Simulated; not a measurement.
# YAlCl2O2: complex band structure

Aim: relax a made-up compound, YAlCl2O2, and see how good a tunnel barrier it would be. It is built by putting Y for part of the Al in the AlClO structure of space group Pmmn, with the volume rescaled by atomic radii. The parent structure comes from the Materials Project.

Calculated with an electronic-structure code; PBEsol DFT, plane waves, PAW files, in the first sound run; inputs show where later runs differ.

Report form: the programs' logs are mostly left out.

The structure was built from a prototype and need not be the compound's stable phase.

### 1. Starting point

It takes space group Pmm2 (No. 25, orthorhombic). Conventional cell: a = 3.404 Å, b = 3.922 Å, c = 8.589 Å, α = 90.00°, β = 90.00°, γ = 90.00°. Al has 4 O at 2.02 to 2.15 Å and 2 Cl at 2.49 Å nearest. Nearest to Y lie 4 O at 2.02 to 2.15 Å and 2 Cl at 2.49 Å. Cl has 2 Al at 2.49 Å nearest. Cl has 2 Y at 2.49 Å nearest. O has 2 Al at 2.02 Å and 2 Y at 2.15 Å nearest. Nearest to O lie 2 Y at 2.02 Å and 2 Al at 2.15 Å. It derives from AlClO. Y for part of the Al in the AlClO structure of space group Pmmn. Farther neighbours and most contacts between anions are not listed.

### 2. Cell and atoms at rest

The substituted atoms don't fit the parent's cell, so cell and atoms relax together. A small smearing keeps the run stable in case the gap closes on the way.

Contents of input.yaml:

```yaml
crystal:
  lattice:
    - [3.4040454058, 0.0, 0.0]
    - [0.0, 3.9215516406, 0.0]
    - [0.0, 0.0, 8.5885507869]
  atoms:
    - { symbol: Al, position: [0.5, 0.0, 0.89637342] }
    - { symbol: "Y", position: [0.0, 0.5, 0.10362658] }
    - { symbol: Cl, position: [0.0, 0.0, 0.68555088] }
    - { symbol: Cl, position: [0.5, 0.5, 0.31444912] }
    - { symbol: O, position: [0.5, 0.5, 0.95138875] }
    - { symbol: O, position: [0.0, 0.0, 0.04861125] }
kpoints:
  mp_grid: { grid: [6, 6, 4] }
scf:
  occupations: { method: gaussian, width: 0.03 }
hamiltonian:
  xc: pbesol
output:
  forces: true
  stress: true
relax:
  f_tol: 0.02
  max_steps: 60
  cell: {}
```

Run with:

```sh
dft run input.yaml --threads 2 --pin off --max-ram 4096MiB --backend cpu --events-out ev --progress --plain --runs-dir out
```

The job ended after 61 s (2 threads of Arm Neoverse V2, shared host; peak memory 0.42 GiB).

Relaxation path:

| step | energy less that of the first step (eV) | largest force component (eV/Å) | pressure (GPa) | volume (Å³) |
| --- | --- | --- | --- | --- |
| 1 | 0.0000 | 3.5518 | 6.72 | 114.65 |
| 2 | -1.0097 | 0.9569 | -1.29 | 118.51 |
| 3 | -1.0948 | 0.3334 | -1.04 | 114.82 |
| 4 | -1.1081 | 0.0969 | -0.18 | 114.62 |
| 5 | -1.1084 | 0.1128 | -0.11 | 114.49 |
| 6 | -1.1100 | 0.0348 | -0.02 | 114.30 |
| 7 | -1.1100 | 0.0071 | -0.01 | 114.31 |
| 8* | -1.1098 | 0.0069 | 0.00 | 114.31 |
| 9 | -1.1096 | 0.0047 | 0.00 | 114.51 |
| 10 | -1.1093 | 0.0018 | 0.00 | 114.71 |
| 11* | -1.1099 | 0.0019 | 0.01 | 114.71 |

Relaxation steps marked * repeat the geometry before them on a plane-wave basis chosen anew for their cell, so energy and pressure can jump there.

Forces are held to the 4 operations that the run works with; a distortion that breaks them can't arise in this run.

| conventional cell, symmetrised | before | after | change |
| --- | --- | --- | --- |
| a (Å) | 3.404 | 3.406 | +0.1 % |
| b (Å) | 3.922 | 3.869 | -1.3 % |
| c (Å) | 8.589 | 8.705 | +1.4 % |
| volume (Å³/atom) | 19.11 | 19.12 | +0.0 % |

The atoms that moved most (Å, as changes of fractional coordinates times the final cell):

| atom | dx | dy | dz | length |
| --- | --- | --- | --- | --- |
| O6 | 0.000 | 0.000 | -0.292 | 0.292 |
| Cl4 | 0.000 | 0.000 | 0.238 | 0.238 |
| Cl3 | 0.000 | 0.000 | 0.119 | 0.119 |
| Y2 | 0.000 | 0.000 | 0.095 | 0.095 |
| O5 | 0.000 | 0.000 | -0.083 | 0.083 |
| Al1 | 0.000 | 0.000 | -0.077 | 0.077 |

The relaxed structure:

```xyz
6
Lattice="3.4062 0.0000 0.0000 0.0000 3.8687 0.0000 0.0000 0.0000 8.7045" Properties=species:S:1:pos:R:3 pbc="T T T"
Al    1.7031    0.0000    7.7250
Y     0.0000    1.9344    0.9970
Cl    0.0000    0.0000    6.0866
Cl    1.7031    1.9344    2.9754
O     1.7031    1.9344    8.1989
O     0.0000    0.0000    0.1307
```

Numbers from this step:

| Quantity | Value |
| --- | --- |
| free energy | -7573.3221 eV |
| Fermi energy | 5.144 eV |
| pressure | 0.009290 GPa |

The largest force component on a free atom ends at 0.0019 eV/Å.

### 3. The bulk crystal and its band edges

The energy window and the wavevectors of the next steps follow from the band edges, so these are searched first, off the mesh as well.

Contents of input.yaml:

```yaml
crystal:
  lattice:
    - [3.4062177008, 0.0, 0.0]
    - [0.0, 3.8687313915, 0.0]
    - [0.0, 0.0, 8.7045232778]
  atoms:
    - { symbol: Al, position: [0.5, 0.0, 0.8874715188] }
    - { symbol: "Y", position: [0.0, 0.5, 0.1145402144] }
    - { symbol: Cl, position: [0.0, 0.0, 0.6992458827] }
    - { symbol: Cl, position: [0.5, 0.5, 0.3418175845] }
    - { symbol: O, position: [0.5, 0.5, 0.9419073749] }
    - { symbol: O, position: [0.0, 0.0, 0.0150174247] }
kpoints:
  mp_grid: { grid: [8, 6, 4] }
  band_path: { path: [VBM, CBM], npoints: 30 }
scf:
  occupations: { method: fixed }
hamiltonian:
  xc: pbesol
output:
  eigenvalues: true
  write_potential: true
  write_density: true
  volumetric_format: npy
```

Run time: 32 s. Hardware: 2 threads; peak memory 0.41 GiB.

Numbers from this step:

```yaml
free_energy: -7573.3226 eV
fermi_energy: 3.285 eV
gap_on_the_k_mesh: 3.717 eV
gap_on_path: 3.717 eV, by band count; negative where bands overlap
direct_gap_on_path: 3.738 eV
edge_places_on_path: 0, 0.9904 1/A along the path
```

Electronic bands along the path, in eV, zero at the Fermi level (highest filled level under fixed occupations); v1 is the highest filled band, c1 the lowest empty one:

| point | v4 | v3 | v2 | v1 | c1 | c2 | c3 | c4 |
| --- | --- | --- | --- | --- | --- | --- | --- | --- |
| VBM | -0.85 | -0.59 | -0.36 | 0.00 | 5.37 | 6.57 | 7.62 | 7.86 |
| halfway | -0.71 | -0.44 | -0.41 | -0.17 | 5.23 | 5.91 | 6.58 | 7.07 |
| CBM | -0.47 | -0.35 | -0.25 | -0.02 | 3.72 | 5.26 | 6.59 | 6.81 |

The searched edges give 3.72 eV, as on the mesh.

### 4. Complex bands

This step: PBEsol DFT, plane waves, PAW files; complex bands by layer matching along the plane's normal.

The same crystal is laid in a cell whose first two vectors span the (010) plane (indices of the standard conventional cell, whose axes can be ordered otherwise than in the bulk input). At fixed energy and wavevector in the plane the solver finds all kz, real and complex. A few wavevectors are listed, (0, 0) and (-0.5, -0.5) in units of the plane's reciprocal vectors; the slowest state needn't be among them.

Contents of input.yaml:

```yaml
crystal:
  lattice:
    - [8.704523278, 0.0, 0.0]
    - [0.0, 3.406217701, 0.0]
    - [0.0, 0.0, 3.868731392]
  atoms:
    - { symbol: Al, position: [0.8874715188, 0.5, 0.0] }
    - { symbol: "Y", position: [0.1145402144, 0.0, 0.5] }
    - { symbol: Cl, position: [0.6992458827, 0.0, 0.0] }
    - { symbol: Cl, position: [0.3418175845, 0.5, 0.5] }
    - { symbol: O, position: [0.9419073749, 0.5, 0.5] }
    - { symbol: O, position: [0.0150174247, 0.0, 0.0] }
kpoints:
  mp_grid: { grid: [4, 8, 6] }
scf:
  occupations: { method: fixed }
hamiltonian:
  xc: pbesol
output:
  eigenvalues: true
  transmission:
    leads: [[0, 0]]
    kpoints: [[0.0, 0.0], [-0.5, -0.5]]
    e_range: [-1.0, 4.72]
    de: 0.1
```

Elapsed: 68 s, on 2 threads; peak memory 0.76 GiB; 1.9 min of CPU time.

This step gave:

```yaml
level_to_which_the_leads_are_filled: 1.858 eV from the Fermi level
decay_constant_at_the_filling_level_zone_centre: 0.3632 Å⁻¹
decay_constant_at_the_filling_level_slowest_listed_point: 0.3632 Å⁻¹
```

K parallel (0, 0); values up to 1.5 1/Å, a degenerate pair printed once or twice; energies at which all values exceed this have no row. The Im kz of the slowest decaying states by energy, zero at the highest filled level on the SCF mesh:

| energy (eV) | decay 1 (Å⁻¹) | decay 2 (Å⁻¹) | decay 3 (Å⁻¹) | decay 4 (Å⁻¹) |
| --- | --- | --- | --- | --- |
| -1.00 | 0.00978 | 0.166 | 0.371 | 0.600 |
| -0.80 | 0.136 | 0.175 | 0.327 | 0.401 |
| -0.50 | 0.202 | 0.380 | 0.486 | 0.581 |
| -0.30 | 0.148 | 0.196 | 0.478 | 0.563 |
| -0.10 | 0.169 | 0.240 | 0.379 | 0.545 |
| 0.00 | 0.126 | 0.210 | 0.269 | 0.435 |
| 0.10 | 0.241 | 0.266 | 0.294 | 0.485 |
| 0.40 | 0.300 | 0.351 | 0.399 | 0.583 |
| 0.60 | 0.324 | 0.380 | 0.444 | 0.592 |
| 0.80 | 0.341 | 0.405 | 0.476 | 0.582 |
| 1.10 | 0.357 | 0.433 | 0.512 | 0.576 |
| 1.30 | 0.363 | 0.448 | 0.530 | 0.578 |
| 1.50 | 0.366 | 0.460 | 0.545 | 0.580 |
| 1.70 | 0.366 | 0.469 | 0.557 | 0.582 |
| 2.00 | 0.361 | 0.479 | 0.571 | 0.585 |
| 2.20 | 0.354 | 0.483 | 0.578 | 0.586 |
| 2.40 | 0.344 | 0.484 | 0.583 | 0.587 |
| 2.60 | 0.331 | 0.484 | 0.584 | 0.587 |
| 2.90 | 0.302 | 0.479 | 0.570 | 0.585 |
| 3.10 | 0.275 | 0.472 | 0.560 | 0.582 |
| 3.30 | 0.238 | 0.462 | 0.547 | 0.579 |
| 3.60 | 0.136 | 0.441 | 0.525 | 0.572 |
| 3.80 | 0.422 | 0.508 | 0.567 | 0.581 |
| 4.00 | 0.399 | 0.475 | 0.503 | 0.560 |
| 4.20 | 0.371 | 0.467 | 0.553 | 0.569 |
| 4.50 | 0.321 | 0.427 | 0.541 | 0.556 |
| 4.70 | 0.280 | 0.398 | 0.532 | 0.546 |

K parallel (-0.5, -0.5); values up to 1.5 1/Å, a degenerate pair printed once or twice; energies at which all values exceed this have no row. Table of Im kz of the slowest decaying states by energy, zero at the highest filled level on the SCF mesh:

| energy (eV) | decay 1 (Å⁻¹) | decay 2 (Å⁻¹) | decay 3 (Å⁻¹) | decay 4 (Å⁻¹) |
| --- | --- | --- | --- | --- |
| -1.00 | 0.0857 | 0.216 | 0.430 | 0.495 |
| -0.70 | 0.148 | 0.175 | 0.371 | 0.534 |
| -0.40 | 0.331 | 0.674 | 0.738 | 0.769 |
| -0.10 | 0.238 | 0.448 | 0.685 | 0.792 |
| 0.00 | 0.00506 | 0.169 | 0.274 | 0.489 |
| 0.10 | 0.194 | 0.228 | 0.303 | 0.538 |
| 0.40 | 0.328 | 0.342 | 0.368 | 0.636 |
| 0.70 | 0.390 | 0.412 | 0.416 | 0.666 |
| 1.00 | 0.437 | 0.445 | 0.464 | 0.680 |
| 1.30 | 0.470 | 0.476 | 0.499 | 0.652 |
| 1.60 | 0.490 | 0.511 | 0.525 | 0.631 |
| 1.80 | 0.500 | 0.533 | 0.539 | 0.619 |
| 2.10 | 0.512 | 0.556 | 0.564 | 0.602 |
| 2.40 | 0.521 | 0.569 | 0.585 | 0.591 |
| 2.70 | 0.528 | 0.546 | 0.566 | 0.579 |
| 3.00 | 0.497 | 0.532 | 0.544 | 0.586 |
| 3.30 | 0.452 | 0.517 | 0.533 | 0.590 |
| 3.60 | 0.409 | 0.486 | 0.533 | 0.592 |
| 3.80 | 0.378 | 0.460 | 0.532 | 0.593 |
| 4.10 | 0.330 | 0.409 | 0.529 | 0.592 |
| 4.40 | 0.273 | 0.328 | 0.523 | 0.590 |
| 4.70 | 0.200 | 0.275 | 0.515 | 0.586 |

At the listed wavevectors the last open channel is at -0.10 eV and the next at +3.80 eV on the grid. At +1.90 eV, the grid energy nearest the filling level (the middle of the gap on the SCF mesh), the slowest state at the listed wavevectors decays with κ = 0.363 Å⁻¹, its amplitude falling by e over 2.8 Å. Through 1 nm of this crystal that state's transmission falls by exp(−2 × 0.363 Å⁻¹ × 10 Å) = 7.0e-4.

### 5. Decay over the two-dimensional zone

The listed points could miss the slowest state, so one energy near mid-gap is solved on a mesh of 4×10.

input.yaml: that of step 4 with these lines changed.

```diff
@@ -20,6 +20,2 @@
   eigenvalues: true
-  transmission:
-    leads: [[0, 0]]
-    kpoints: [[0.0, 0.0], [-0.5, -0.5]]
-    e_range: [-1.0, 4.72]
-    de: 0.1
+  transmission: { leads: [[0, 0]], kmesh: [4, 10], e_range: [1.86, 1.87], de: 0.05 }
```

Run time: 42 s. Hardware: 2 threads; peak memory 0.79 GiB; 84 s of CPU time.

This step gave:

```yaml
least_decay_constant_on_the_mesh: 0.3639 Å⁻¹
```

Slowest decay constant (1/Å; 0 where a channel is open) over k1 and k2. At 1.8600 eV from the Fermi level.

Ten even steps from '_' (0.364) to '@' (0.503):
```
@@@@@@@@
%%%%%%%%
%%######
##**++**
==..__..
##**++**
%%######
%%%%%%%%
@@@@@@@@
@@@@@@@@
```
Columns: k1 (b1) from -0.5 to 0.25; rows upwards: k2 (b2) from -0.5 to 0.4.

The least value on the mesh is 0.364 Å⁻¹ at +1.86 eV. At that energy the listed points give about 0.364 Å⁻¹ by interpolation, so the mesh holds no clearly slower state.

### 6. Band edges at another level, cutoff 500 eV

This step: r2SCAN DFT, plane waves, PAW files.

The edges again with r2SCAN, at the same atoms. Against that run the cutoff is 500 eV against 420.

Contents of input.yaml:

```yaml
crystal:
  lattice:
    - [3.4062177008, 0.0, 0.0]
    - [0.0, 3.8687313915, 0.0]
    - [0.0, 0.0, 8.7045232778]
  atoms:
    - { symbol: Al, position: [0.5, 0.0, 0.8874715188] }
    - { symbol: "Y", position: [0.0, 0.5, 0.1145402144] }
    - { symbol: Cl, position: [0.0, 0.0, 0.6992458827] }
    - { symbol: Cl, position: [0.5, 0.5, 0.3418175845] }
    - { symbol: O, position: [0.5, 0.5, 0.9419073749] }
    - { symbol: O, position: [0.0, 0.0, 0.0150174247] }
kpoints:
  mp_grid: { grid: [8, 6, 4] }
  band_path: { path: [VBM, CBM], npoints: 30 }
scf:
  occupations: { method: fixed }
hamiltonian:
  xc: r2scan
output:
  eigenvalues: true
```

Wall time 63 s (2 threads); peak memory 0.59 GiB.

Numbers from this step:

```yaml
free_energy: -7716.0348 eV
fermi_energy: 3.001 eV
gap_on_the_k_mesh: 4.415 eV
gap_on_path: 4.415 eV, by band count; negative where bands overlap
direct_gap_on_path: 4.464 eV
```

The electronic bands at the labelled points (eV, zero at the Fermi level (highest filled level under fixed occupations); v1 is the highest filled band, c1 the lowest empty one):

| point | v4 | v3 | v2 | v1 | c1 | c2 | c3 | c4 |
| --- | --- | --- | --- | --- | --- | --- | --- | --- |
| VBM | -0.85 | -0.60 | -0.41 | 0.00 | 6.00 | 7.42 | 8.38 | 8.52 |
| halfway | -0.71 | -0.46 | -0.46 | -0.17 | 5.92 | 6.56 | 7.26 | 7.90 |
| CBM | -0.48 | -0.38 | -0.25 | -0.05 | 4.42 | 5.95 | 7.37 | 7.47 |

The searched edges give 4.41 eV, as on the mesh.

For the gap on the k-mesh, step 3 gave 3.72 eV; this run, with r2SCAN and cutoff 500 eV, gives 4.41 eV.

### 7. Complex bands at another level, cutoff 500 eV

This step: r2SCAN DFT, plane waves, PAW files; complex bands by layer matching along the plane's normal.

The complex bands at that level, over its own gap, at (0, 0) and (-0.5, -0.5).

Contents of input.yaml:

```yaml
crystal:
  lattice:
    - [8.704523278, 0.0, 0.0]
    - [0.0, 3.406217701, 0.0]
    - [0.0, 0.0, 3.868731392]
  atoms:
    - { symbol: Al, position: [0.8874715188, 0.5, 0.0] }
    - { symbol: "Y", position: [0.1145402144, 0.0, 0.5] }
    - { symbol: Cl, position: [0.6992458827, 0.0, 0.0] }
    - { symbol: Cl, position: [0.3418175845, 0.5, 0.5] }
    - { symbol: O, position: [0.9419073749, 0.5, 0.5] }
    - { symbol: O, position: [0.0150174247, 0.0, 0.0] }
kpoints:
  mp_grid: { grid: [4, 8, 6] }
scf:
  occupations: { method: fixed }
hamiltonian:
  xc: r2scan
output:
  eigenvalues: true
  transmission:
    leads: [[0, 0]]
    kpoints: [[0.0, 0.0], [-0.5, -0.5]]
    e_range: [-1.0, 5.41]
    de: 0.11
```

It took 98 s on 2 threads; peak memory 1.3 GiB; 3.2 min of CPU time.

Numbers from this step:

```yaml
level_to_which_the_leads_are_filled: 2.207 eV from the Fermi level
decay_constant_at_the_filling_level_zone_centre: 0.3979 Å⁻¹
decay_constant_at_the_filling_level_slowest_listed_point: 0.3979 Å⁻¹
```

K parallel (0, 0); values up to 1.5 1/Å, a degenerate pair printed once or twice; energies at which all values exceed this have no row. Im kz of the slowest decaying states against energy, zero at the highest filled level on the SCF mesh:

| energy (eV) | decay 1 (Å⁻¹) | decay 2 (Å⁻¹) | decay 3 (Å⁻¹) | decay 4 (Å⁻¹) |
| --- | --- | --- | --- | --- |
| -1.000 | 0.0699 | 0.174 | 0.382 | 0.618 |
| -0.450 | 0.0804 | 0.199 | 0.420 | 0.611 |
| -0.010 | 0.166 | 0.215 | 0.283 | 0.435 |
| 0.540 | 0.333 | 0.382 | 0.443 | 0.608 |
| 0.980 | 0.373 | 0.432 | 0.512 | 0.594 |
| 1.530 | 0.395 | 0.472 | 0.563 | 0.597 |
| 1.970 | 0.400 | 0.492 | 0.588 | 0.603 |
| 2.520 | 0.391 | 0.504 | 0.608 | 0.608 |
| 2.960 | 0.372 | 0.505 | 0.605 | 0.608 |
| 3.510 | 0.328 | 0.493 | 0.580 | 0.602 |
| 3.950 | 0.261 | 0.470 | 0.553 | 0.594 |
| 4.500 | 0.418 | 0.483 | 0.530 | 0.577 |
| 5.050 | 0.339 | 0.443 | 0.556 | 0.578 |

[end of part 1 of 2]

[Logs are printed without paths, hosts, clocks, repeated set-up lines and the standing remarks that a program may print on its own settings, such as how far it seeks lower states.]

[Hosts, paths, dates, database ids (printed as entryN), source tags and the programs' standing remarks are cut or masked in the printed files.]
